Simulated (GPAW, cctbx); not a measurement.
## Bonding in CuSnI6 as X-rays see it

Question: by how much does bonding change the X-ray structure factors of CuSnI6, how firmly does DFT give the change, and what does a routine refinement make of it?

The start was made by putting kin elements into a known structure type; the compound need not exist, or be stable, in this form. All numbers below are calculated.

**1. Find the equilibrium geometry**

The density hangs on the geometry, so cell and atoms are relaxed first, with the symmetry held. The cutoff is set higher than for the density because stress converges slowly with plane waves.

Settings: GPAW 26.7.0, PBE, 570 eV, 3×3×3 k-points, Fermi–Dirac width 0.05 eV, BFGS to 0.03 eV/Å.

```text
cell
1.0
    -3.729500000    6.459683487    0.000000000
    -7.459000000    0.000000000    0.000000000
    -3.729500000    2.153227829    6.808666667
I Sn Cu
6 1 1
Direct
0.197400000 0.588100000 0.238600000
0.975900000 0.197400000 0.238600000
0.588100000 0.975900000 0.238600000
0.802600000 0.411900000 0.761400000
0.024100000 0.802600000 0.761400000
0.411900000 0.024100000 0.761400000
0.000000000 0.000000000 0.000000000
0.500000000 0.500000000 0.500000000
```

```console
$ OMP_NUM_THREADS=1 mpirun -n 4 gpaw python run.py > gpaw.log
```

```text
BFGS:    0      -16.087488        0.908412
BFGS:    1      -16.155945        0.838680
BFGS:    2      -16.629705        0.491189
BFGS:    3      -16.762253        0.635726
...
BFGS:   27      -17.750872        0.052995
BFGS:   28      -17.751823        0.042074
BFGS:   29      -17.753266        0.021555
cell  7.3951 7.3951 7.7016  61.31 61.31 60.00
volume 303.578 A^3, largest force 0.019 eV/A, largest stress 0.08 GPa
```

After 29 steps the volume has changed by -7.5 % and the energy by -1.666 eV; the largest stress left is 0.08 GPa. It took 8.5 min on 4 cores of Arm Neoverse V2 (shared host), peak memory 1.7 GiB.

Relaxed structure: R-3 (no. 148), a = 7.3951 Å, b = 7.3951 Å, c = 19.2295 Å, α = 90.00°, β = 90.00°, γ = 120.00°.

| atom | mult. | x | y | z |
| --- | --- | --- | --- | --- |
| I1 | 18 | 0.3184 | 0.3444 | 0.0859 |
| Sn1 | 3 | 0 | 0 | 0 |
| Cu1 | 3 | 1/3 | 2/3 | 1/6 |

**2. Density and charge transfer**

X-rays see the whole electron density, so the PAW density is rebuilt with its core regions. Subtracting spherical free atoms from the same code cancels the cores and leaves the deformation density Δρ, the part due to bonding.

Settings: PBE, 450 eV, 3×3×3 k-points, Fermi–Dirac width 0.05 eV; primitive cell of 8 atoms.

```console
$ OMP_NUM_THREADS=1 mpirun -n 4 gpaw python run.py > gpaw.log
```

```text
|iter:   1|       0s |  -20.500526 | -0.12 |       |
|iter:   2|       1s |  -18.010043 | -1.05 | -1.10 |
|iter:   3|       2s |  -17.875885 | -2.55 | -1.39 |
...
|iter:  10|       9s |  -17.633343c| -5.80 | -3.35 |
|iter:  11|      10s |  -17.633342c| -6.95 | -3.98 |
|iter:  12|      11s |  -17.633341c| -7.85c| -4.42c|
```

```text
grid (80, 80, 80)  electrons 397.000  moved by bonding 1.161 e
deformation density beyond 0.5 A of the nuclei: max 0.057, min -0.222 e/A^3
atom        x       y       z   Voronoi charge  moment
I 1    0.2585  0.5957  0.2578     -0.059       0.00
I 2    0.8881  0.2585  0.2578     -0.059       0.00
I 3    0.5957  0.8881  0.2578     -0.059       0.00
I 4    0.7415  0.4043  0.7422     -0.059       0.00
I 5    0.1119  0.7415  0.7422     -0.059       0.00
I 6    0.4043  0.1119  0.7422     -0.059       0.00
Sn7    0.0000  0.0000  0.0000      0.246       0.00
Cu8    0.5000  0.5000  0.5000      0.110       0.00
mean inner potential of superposed free atoms 12.890 V
total magnetic moment 0.000 muB
```

Deformation density in a plane through the shortest contact of the I atom at the origin, in 0.01 e/Å³ (clipped at ±99); x from -1.6 to 4.4 Å, y from 2.4 down to -2.4 Å:

```text
 -1  -5  -2  -1  -1   0   0   0  -1  -1  -2  -2  -1   0   0   0
  1  -5  -2  -1   0   0   0   0  -1  -1  -2  -1  -1   0   0   0
 -1  -2   1   1   0   0   0   0   0   0   0   0   1   0   0   0
 -2   3   5   3   0   0   0   1   0   0   0   0   0   0   0  -1
  1   4   3  -1  -2  -1   1   2   1  -1  -3  -5  -3  -1   0  -1
  0   1  -3  -2   .  -1   0   3   2  -2  -2   .  -4  -3   1   1
 -1  -2  -4   .   .   .  -2   3   3  -6   .   .   .  -6   3   3
 -1  -1   0   0   .   0  -4   1   1  -3  -4   .  -2  -2   2   3
  0   0   1   3   2  -3  -4  -1   0  -1  -3  -5  -3  -1   1   2
  0   0   1   1   0  -2  -2  -1   0   0   0   0   0   0   0   1
  0   0   0   0   0  -1  -1   0   0   0   1   0   0   0   0   0
  0   0   0   0   0   0   0   0   0   0  -1  -1  -2  -1  -1   0
  0   0   0   0   0   0   0   0   0   0  -1  -2  -2  -1  -1   0
```

Atoms in or within 0.15 Å of the plane: I (0.0, 0.0), Cu (2.8, 0.0) Å. Dots mark points within about 0.45 Å of a nucleus; large values next to them are atomic features.

I gains most (-0.06 e) and Sn loses most (+0.25 e); I is the most electronegative element, but the order of the others doesn't follow electronegativity. Such charges fall far short of formal ones, since overlapping free atoms already put density on their neighbours. Along the shortest contact from the I atom at the map's origin, I–Cu at 2.80 Å, Δρ is +0.04 e/Å³ at the midpoint: little piles up between the atoms. At the midpoints of other shortest contacts it is +0.05 (I–Sn, 2.96 Å) e/Å³. Point values carry grid noise of about 0.01 e/Å³. The run needed 12 iterations, 17 s.

**3. From the density to structure factors**

The Fourier components of Δρ, added to those of the free atoms, give the static X-ray structure factors; the Mott–Bethe relation turns them into the Fourier components V of the potential that fast electrons feel.

```text
static structure factors of the conventional cell: F in electrons, V (Mott-Bethe) in volts
   h  k  l      d  |F| table  |F| free   |F| DFT   change   |V| free  |V| DFT  change %
   0  0  3  6.4098    15.066    15.145    15.097   -0.048     0.244    0.254      4.1
   0  1 -1  6.0762    24.516    24.610    24.504   -0.105     0.333    0.353      5.9
   0  1  2  5.3301   287.217   287.163   286.447   -0.716     2.800    2.902      3.7
   0  1 -4  3.8447   153.028   152.847   151.747   -1.101     1.338    1.420      6.1
   1  1  0  3.6975   202.032   202.405   203.171    0.766     1.941    1.888     -2.7
   0  1  5  3.2971    79.327    79.667    79.804    0.137     0.717    0.710     -1.0
   0  0  6  3.2049   607.006   607.728   608.567    0.839     5.413    5.369     -0.8
   1  1  3  3.2029   763.661   764.405   765.019    0.613     6.710    6.679     -0.5
   1  1 -3  3.2029   617.807   617.853   618.151    0.299     5.409    5.394     -0.3
   0  2  1  3.1587   102.654   103.028   102.961   -0.067     0.905    0.909      0.4
   0  2 -2  3.0381    75.405    75.031    74.452   -0.579     0.564    0.591      4.8
   0  2  4  2.6651   312.430   312.109   312.534    0.425     2.468    2.453     -0.6
   0  1 -7  2.5246    84.932    85.389    85.625    0.235     0.663    0.656     -1.1
   0  2 -5  2.4608    15.585    16.001    16.484    0.482     0.110    0.095    -13.4
```

The largest X-ray change is -1.10 e on 0 1 -4, 0.7 % of |F|. For electrons V goes as (Z − F)/g², so a change of F counts against Z − F, which is small at low angle and wherever the atoms' terms cancel: |V| of 0 2 -5 moves by -13.4 % (0.11 to 0.10 V) against +3.0 % in |F|. The last three rows still change by up to 0.48 e; the table stops while the angles are still low. The tabulated Hartree–Fock atoms differ from the free DFT atoms by up to 0.74 e, so the choice of reference atom matters too.

**4. Which functional?**

The same geometry is run with other functionals, to see whether the bonding signal is larger than the spread between approximations. Free atoms are LDA for LDA and PBE otherwise; meta-GGAs and hybrids keep PBE cores. Any other changed setting is in the row's label.

| run | ΔF 0 1 -4 (e) | ΔF 006 (e) | ΔF 110 (e) | q(I) (e) | moved (e) | time |
| --- | --- | --- | --- | --- | --- | --- |
| PBE | -1.101 | +0.839 | +0.766 | -0.059 | 1.161 | 17 s |
| LDA | -1.067 | +0.581 | +0.617 | -0.054 | 1.068 | 16 s |
| SCAN | -1.156 | +0.883 | +0.767 | -0.067 | 1.255 | 95 s |

At the base's settings ΔF(0 1 -4) spans -1.156 to -1.067 e, a spread of 8 % of the PBE value; over the three listed reflections the spread is at most 36 %, so the sign holds and the size hangs on the functional. Times are from shared hosts.

**5. What a spherical-atom refinement makes of it**

Routine crystallography fits spherical atoms. To see the bias, intensities are simulated from tabulated atoms plus the DFT change ΔF, so that bonding alone can misfit (19940 reflections of the full sphere, merged to the counts below, to 0.4 Å, 0.5 % proportional noise plus counting noise, assumed isotropic U as listed, Δρ smeared by the mean U) and refined with cctbx over different ranges.

```csv
range,data,R1,GooF,U I1 (true 0.0075),U Sn1 (true 0.0077),U Cu1 (true 0.0094),largest shift (Å),"Δρ max, min (e/Å³)"
all data,3334,0.0071,0.94,0.0075,0.0077,0.0094,0.0001,"0.57, -0.46"
"low resolution, d > 0.84",366,0.0033,0.93,0.0075,0.0077,0.0093,0.0001,"0.13, -0.13"
"high order, d < 0.75",2828,0.0087,0.94,0.0075,0.0077,0.0094,0.0001,"0.50, -0.47"
"occupancies free, d > 0.7",620,0.0037,0.91,0.0075,0.0077,0.0091,0.0001,"0.18, -0.18"
```

With all data GooF is 0.94, so at this noise the bonding hardly shows; the top residual peak lies 2.88 Å from I and 2.88 Å from I. No U is off by more than 3 s.u. at low resolution. With I1 held at 1 and the scale free, the other occupancies refine to Sn1 0.999(0.001) and Cu1 0.994(0.001), on sites that are all full: they absorb part of the misfit, and only ratios to the fixed site mean anything.

**6. Answer**

Bonding moves 1.16 e in the primitive cell of CuSnI6 and changes the structure factors of the conventional cell in the table above by at most 1.10 e (0 1 -4, 0.7 %), and among reflections above 2 % of the strongest by up to 3.0 % (0 2 -5). The shortest bond, I–Cu, has Δρ = +0.04 e/Å³ at its midpoint. At the base's settings ΔF(0 1 -4) spans -1.156 to -1.067 e, a spread of 8 % of the PBE value; over the three listed reflections the spread is at most 36 %, so the sign holds and the size hangs on the functional. With all data GooF is 0.94, so at this noise the bonding hardly shows. Limits: static density, frozen cores, no spin–orbit coupling.

[Outputs are excerpts: Python notices, other lines and further rows are left out; steps that failed or that the build refused (PBEsol, TPSS) are not shown.]

[Logs are printed without paths, hosts, clocks, repeated set-up lines and the standing remarks that a program may print on its own settings, such as how far it seeks lower states.]
